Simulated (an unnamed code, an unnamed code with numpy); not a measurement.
# BN (2H polytype, cell built by hand): band edges, effective masses and transport, part 3 of 3

Wanted: the gap, valleys, effective masses and constant-relaxation-time transport of BN (2H polytype, cell built by hand).

unnamed code; DFT r2SCAN, scalar-relativistic, plane waves, PAW; PAW set soft_1.

So far, gap on the ground-state mesh (eV): step 2 (a first look on a coarse mesh) 5.81; step 3 (relaxing cell and atoms, k-mesh 9×9×6, smearing width 0.02 eV) 5.74; step 6 (k-mesh 9×9×6, smearing width 0.01 eV, other band count) 5.74.

### Step 7. Transport from the interpolated bands (continued)

Rigid bands, constant relaxation time; rows that the mesh does not resolve are left out; y agrees with x. Transport, by row, the first 40 of 46 rows:

| T (K) | doping (cm^-3, + holes) | mu - E_VBM (eV) | S x (uV/K) | S z (uV/K) | sigma/tau x (1/(Ω m s)) | sigma/tau z (1/(Ω m s)) | kappa_e/tau x (W/(m K s)) | kappa_e/tau z (W/(m K s)) | S² sigma/tau x (W/(m K² s)) | S² sigma/tau z (W/(m K² s)) | R_H, B along z (cm³/C) | Lorenz number (1e-8 V²/K²) | conductivity mass (m_e) | minority/majority carriers | mean S with tau ~ 1/DOS (uV/K) |
| --- | --- | --- | --- | --- | --- | --- | --- | --- | --- | --- | --- | --- | --- | --- | --- |
| 300 | -1.00e21 | 6.271 | -19.7 | -17.7 | 5.17e19 | 8.53e19 | 3.75e14 | 6.46e14 | 2.00e10 | 2.67e10 | -0.00623 | 2.46 | 0.448 | 2.10e-107 | -11.1 |
| 300 | -3.00e20 | 5.984 | -44.3 | -45 | 1.66e19 | 2.78e19 | 1.17e14 | 1.92e14 | 3.26e10 | 5.63e10 | -0.0207 | 2.33 | 0.416 | 4.60e-102 | -26.6 |
| 300 | -1.00e19 | 5.742 | -248.9 | -247.6 | 5.54e17 | 9.61e17 | 3.20e12 | 5.46e12 | 3.43e10 | 5.89e10 | -0.623 | 1.91 | 0.409 | 1.60e-96 | -203.7 |
| 300 | -3.00e18 | 5.706 | -348.8 | -347.6 | 1.66e17 | 2.88e17 | 9.39e11 | 1.61e12 | 2.02e10 | 3.48e10 | -2.08 | 1.87 | 0.409 | 2.10e-95 | -300.3 |
| 300 | -1.00e18 | 5.676 | -442.3 | -441.1 | 5.53e16 | 9.61e16 | 3.11e11 | 5.33e11 | 1.08e10 | 1.87e10 | -6.23 | 1.86 | 0.409 | 2.00e-94 | -392.9 |
| 300 | -1.00e17 | 5.616 | -640.3 | -639.1 | 5.53e15 | 9.61e15 | 3.10e10 | 5.31e10 | 2.27e9 | 3.92e9 | -62.3 | 1.86 | 0.409 | 2.10e-92 | -590.3 |
| 300 | 1.00e17 | 0.1587 | 742.2 | 739.6 | 3.36e15 | 2.21e15 | 1.80e10 | 1.23e10 | 1.85e9 | 1.21e9 | 104 | 1.81 | 0.946 | 2.10e-92 | 703.2 |
| 300 | 1.00e18 | 0.099 | 543.9 | 541.3 | 3.36e16 | 2.21e16 | 1.81e11 | 1.23e11 | 9.95e9 | 6.48e9 | 10.4 | 1.81 | 0.946 | 2.10e-94 | 504.9 |
| 300 | 3.00e18 | 0.0702 | 449.4 | 446.9 | 1.01e17 | 6.64e16 | 5.44e11 | 3.71e11 | 2.04e10 | 1.33e10 | 3.47 | 1.81 | 0.945 | 2.30e-95 | 410.6 |
| 300 | 1.00e19 | 0.0376 | 346.4 | 344.1 | 3.38e17 | 2.22e17 | 1.83e12 | 1.25e12 | 4.05e10 | 2.62e10 | 1.04 | 1.83 | 0.943 | 1.90e-96 | 308 |
| 300 | 3.00e19 | 0.0051 | 253.9 | 252.3 | 1.02e18 | 6.65e17 | 5.64e12 | 3.85e12 | 6.57e10 | 4.24e10 | 0.34 | 1.87 | 0.938 | 1.80e-97 | 216.8 |
| 300 | 1.00e20 | -0.0405 | 158.4 | 159.5 | 3.44e18 | 2.22e18 | 2.02e13 | 1.38e13 | 8.63e10 | 5.65e10 | 0.0975 | 1.99 | 0.929 | 9.40e-99 | 124.3 |
| 300 | 3.00e20 | -0.1071 | 87.8 | 93.4 | 1.02e19 | 6.73e18 | 6.66e13 | 4.56e13 | 7.89e10 | 5.87e10 | 0.0297 | 2.19 | 0.932 | 2.40e-100 | 60 |
| 300 | 1.00e21 | -0.2439 | 45.6 | 54.7 | 3.18e19 | 2.36e19 | 2.32e14 | 1.77e14 | 6.61e10 | 7.04e10 | 0.00765 | 2.45 | 0.97 | 3.60e-103 | 23 |
| 600 | -1.00e21 | 6.267 | -39.7 | -40.9 | 5.14e19 | 8.64e19 | 7.29e14 | 1.24e15 | 8.09e10 | 1.45e11 | -0.00624 | 2.37 | 0.447 | 2.90e-54 | -22.8 |
| 600 | -3.00e20 | 5.976 | -84.8 | -84.2 | 1.64e19 | 2.74e19 | 2.15e14 | 3.62e14 | 1.18e11 | 1.94e11 | -0.0207 | 2.19 | 0.42 | 2.70e-51 | -56.5 |
| 600 | -1.00e20 | 5.837 | -152 | -150.1 | 5.55e18 | 9.38e18 | 6.67e13 | 1.13e14 | 1.28e11 | 2.11e11 | -0.0622 | 2.01 | 0.413 | 1.20e-49 | -114.7 |
| 600 | -3.00e19 | 5.744 | -243.9 | -241.7 | 1.66e18 | 2.84e18 | 1.90e13 | 3.21e13 | 9.90e10 | 1.66e11 | -0.207 | 1.89 | 0.411 | 2.40e-48 | -200.2 |
| 600 | -1.00e19 | 5.678 | -334.9 | -332.6 | 5.55e17 | 9.49e17 | 6.21e12 | 1.05e13 | 6.22e10 | 1.05e11 | -0.622 | 1.86 | 0.411 | 2.60e-47 | -288.5 |
| 600 | -3.00e18 | 5.612 | -437.3 | -435 | 1.66e17 | 2.85e17 | 1.85e12 | 3.13e12 | 3.18e10 | 5.39e10 | -2.07 | 1.84 | 0.411 | 3.10e-46 | -389.9 |
| 600 | -1.00e18 | 5.555 | -531.6 | -529.3 | 5.55e16 | 9.50e16 | 6.15e11 | 1.04e12 | 1.57e10 | 2.66e10 | -6.22 | 1.84 | 0.411 | 2.80e-45 | -483.8 |
| 600 | -1.00e17 | 5.435 | -729.8 | -727.6 | 5.55e15 | 9.50e15 | 6.15e10 | 1.04e11 | 2.95e9 | 5.03e9 | -62.2 | 1.84 | 0.411 | 2.80e-43 | -681.9 |
| 600 | 1.00e17 | 0.3696 | 827.9 | 835.6 | 3.37e15 | 2.26e15 | 3.76e10 | 2.83e10 | 2.31e9 | 1.58e9 | 92.9 | 1.92 | 0.939 | 2.80e-43 | 782.7 |
| 600 | 1.00e18 | 0.2504 | 629.5 | 637.3 | 3.37e16 | 2.26e16 | 3.76e11 | 2.83e11 | 1.34e10 | 9.16e9 | 9.29 | 1.92 | 0.939 | 2.80e-45 | 584.3 |
| 600 | 3.00e18 | 0.1933 | 534.9 | 542.8 | 1.01e17 | 6.77e16 | 1.13e12 | 8.50e11 | 2.89e10 | 1.99e10 | 3.09 | 1.92 | 0.939 | 3.10e-46 | 489.8 |
| 600 | 1.00e19 | 0.13 | 431.5 | 439.5 | 3.37e17 | 2.26e17 | 3.78e12 | 2.84e12 | 6.28e10 | 4.36e10 | 0.926 | 1.93 | 0.939 | 2.70e-47 | 386.6 |
| 600 | 3.00e19 | 0.0703 | 338 | 346.4 | 1.01e18 | 6.78e17 | 1.14e13 | 8.61e12 | 1.16e11 | 8.13e10 | 0.307 | 1.94 | 0.939 | 2.90e-48 | 293.3 |
| 600 | 1.00e20 | -0.0022 | 238.2 | 247.8 | 3.36e18 | 2.27e18 | 3.92e13 | 2.95e13 | 1.91e11 | 1.39e11 | 0.0899 | 2 | 0.939 | 2.10e-49 | 194.6 |
| 600 | 3.00e20 | -0.0868 | 155.5 | 167.5 | 9.97e18 | 6.90e18 | 1.24e14 | 9.45e13 | 2.41e11 | 1.93e11 | 0.0284 | 2.13 | 0.945 | 1.40e-50 | 114.2 |
| 600 | 1.00e21 | -0.2326 | 89.5 | 103.3 | 3.18e19 | 2.44e19 | 4.40e14 | 3.50e14 | 2.55e11 | 2.61e11 | 0.0076 | 2.33 | 0.96 | 2.50e-52 | 54.8 |
| 900 | -1.00e21 | 6.26 | -59.2 | -60.9 | 5.11e19 | 8.62e19 | 1.05e15 | 1.79e15 | 1.79e11 | 3.19e11 | -0.00625 | 2.3 | 0.449 | 2.10e-36 | -35.1 |
| 900 | -3.00e20 | 5.961 | -118.9 | -118.8 | 1.63e19 | 2.72e19 | 3.03e14 | 5.12e14 | 2.30e11 | 3.84e11 | -0.0208 | 2.08 | 0.425 | 3.30e-34 | -83.7 |
| 900 | -1.00e20 | 5.806 | -196.3 | -195 | 5.50e18 | 9.25e18 | 9.53e13 | 1.62e14 | 2.12e11 | 3.52e11 | -0.0622 | 1.93 | 0.418 | 7.20e-33 | -154.3 |
| 900 | -3.00e19 | 5.687 | -293.3 | -291.5 | 1.65e18 | 2.80e18 | 2.77e13 | 4.70e13 | 1.42e11 | 2.38e11 | -0.207 | 1.86 | 0.415 | 1.10e-31 | -247.5 |
| 900 | -1.00e19 | 5.594 | -385.9 | -384.1 | 5.52e17 | 9.34e17 | 9.13e12 | 1.55e13 | 8.22e10 | 1.38e11 | -0.622 | 1.84 | 0.415 | 1.10e-30 | -338.8 |
| 900 | -3.00e18 | 5.498 | -488.9 | -487.1 | 1.66e17 | 2.80e17 | 2.73e12 | 4.63e12 | 3.96e10 | 6.66e10 | -2.07 | 1.83 | 0.415 | 1.30e-29 | -441.3 |
| 900 | -1.00e18 | 5.412 | -583.4 | -581.5 | 5.52e16 | 9.35e16 | 9.08e11 | 1.54e12 | 1.88e10 | 3.16e10 | -6.22 | 1.83 | 0.415 | 1.20e-28 | -535.6 |
| 900 | -1.00e17 | 5.234 | -781.7 | -779.9 | 5.52e15 | 9.35e15 | 9.08e10 | 1.54e11 | 3.37e9 | 5.69e9 | -62.2 | 1.83 | 0.415 | 1.20e-26 | -733.9 |
| 900 | 1.00e17 | 0.6023 | 884.3 | 899.7 | 3.30e15 | 2.34e15 | 5.80e10 | 4.69e10 | 2.58e9 | 1.89e9 | 86.2 | 2.02 | 0.945 | 1.20e-26 | 833.3 |
| 900 | 1.00e18 | 0.4236 | 686 | 701.4 | 3.30e16 | 2.34e16 | 5.80e11 | 4.69e11 | 1.55e10 | 1.15e10 | 8.62 | 2.02 | 0.945 | 1.20e-28 | 634.9 |

Mean of the diagonal. Seebeck coefficient against p-type doping:

| p-type doping (cm^-3) | 300 K (μV/K) | 600 K (μV/K) | 900 K (μV/K) |
| --- | --- | --- | --- |
| 1.0e17 | 741 | 830 | 890 |
| 1.0e18 | 543 | 632 | 691 |
| 3.0e18 | 449 | 538 | 596 |
| 1.0e19 | 346 | 434 | 493 |
| 3.0e19 | 253 | 341 | 399 |
| 1.0e20 | 159 | 241 | 298 |
| 3.0e20 | 89.7 | 160 | 212 |
| 1.0e21 | 48.6 | 94.1 | 133 |

Density of states against energy, zero at the valence-band maximum; read off at these points:

| energy (eV) | density of states (states/eV/cell) |
| --- | --- |
| -1.50 | 0.662 |
| -1.25 | 0.588 |
| -1.00 | 0.443 |
| -0.75 | 0.361 |
| -0.50 | 0.262 |
| -0.25 | 0.159 |
| 0.00 | 0.02 |
| 0.25 | 0 |
| 0.50 | 0 |
| 0.75 | 0 |
| 1.00 | 0 |
| 1.25 | 0 |
| 1.50 | 0 |
| 1.75 | 0 |
| 2.00 | 0 |
| 2.25 | 0 |
| 2.50 | 0 |
| 2.75 | 0 |
| 3.00 | 0 |
| 3.25 | 0 |
| 3.50 | 0 |
| 3.75 | 0 |
| 4.00 | 0 |
| 4.25 | 0 |
| 4.50 | 0 |
| 4.75 | 0 |
| 5.00 | 0 |
| 5.25 | 0 |
| 5.50 | 0 |
| 5.75 | 0.00725 |
| 6.00 | 0.046 |
| 6.25 | 0.0697 |
| 6.50 | 0.089 |
| 6.75 | 0.104 |
| 7.00 | 0.124 |

Settings: bands on 18×18×8 points, 1203 star functions (5 a point), sums on 105×105×55; no shift of the gap.

The thermal density-of-states mass of electrons, 0.67 mₑ, agrees with 0.66 mₑ from the curvature and the valley count.

### Step 8. Results

| Item | Value |
| --- | --- |
| gap | 5.744 eV, indirect |
| valence-band maximum | Γ |
| conduction-band minimum | K |
| electron masses (mₑ) | 0.296, 0.497, 0.497 |
| electron valleys | 2 |
| hole masses along [100], from the top branch down (mₑ) | 1.31, 0.339 |
| hole masses along [001], from the top branch down (mₑ) | 1.24, 1.24 |
| Seebeck coefficient at 300 K, n-type 1e19 cm⁻³ (x, y, z) | -249, -249, -248 µV/K |
| Seebeck coefficient at 300 K, p-type 1e19 cm⁻³ (x, y, z) | 346, 346, 344 µV/K |

BN (2H polytype, cell built by hand) has an indirect gap of 5.74 eV at this level, from Γ to K, with conductivity masses of 0.41 mₑ (from the curvature) for electrons and 0.95 mₑ (thermal average) for holes. The conduction valley is anisotropic: its heaviest mass is 1.7 times its lightest. The valence top is 2-fold degenerate, so holes have several branches whose masses depend on direction. Between 1e17 and 1e18 cm⁻³ the Seebeck coefficient of holes falls by 198 µV/K, the (k/e) ln 10 = 198 µV/K a decade of a non-degenerate gas. The Lorenz number goes from 1.81 there (1.86 for one parabolic band at constant τ) to 2.45 at 1e21 cm⁻³, near the degenerate limit of 2.44, in 1e-8 V²/K². Semilocal functionals usually give gaps that are too small, and light masses that are too light along with them. The PAW files were made for PBE, whichever functional acts on the valence electrons. The cell was built by hand with ideal stacking and relaxed free-standing, without a substrate.

Measured cost of this study's runs, whether or not they are used above (unnamed code, r2SCAN, BN, 4 atoms, cutoff 600 eV), all on 4 threads of AMD EPYC (Zen 3), shared host:

| run | k-mesh | dense mesh | runs | wall time |
| --- | --- | --- | --- | --- |
| SCF | 9×9×4 | – | 1 | 2.4 s |
| cell relaxation | 9×9×6 | – | 2 | 7.2 to 12 s each |
| SCF, dense-mesh levels and bands, from a saved state | 9×9×6 | 18×18×8 | 1 | 7.2 s |
| SCF and states at listed k-points, from a saved state | 9×9×6 | – | 1 | 4.9 s |

Each time is that of one step. Some steps read the files of earlier runs, which need not all be listed here.

[Hosts, paths, dates, database ids (printed as entryN), source tags and the programs' standing remarks are cut or masked in the printed files.]
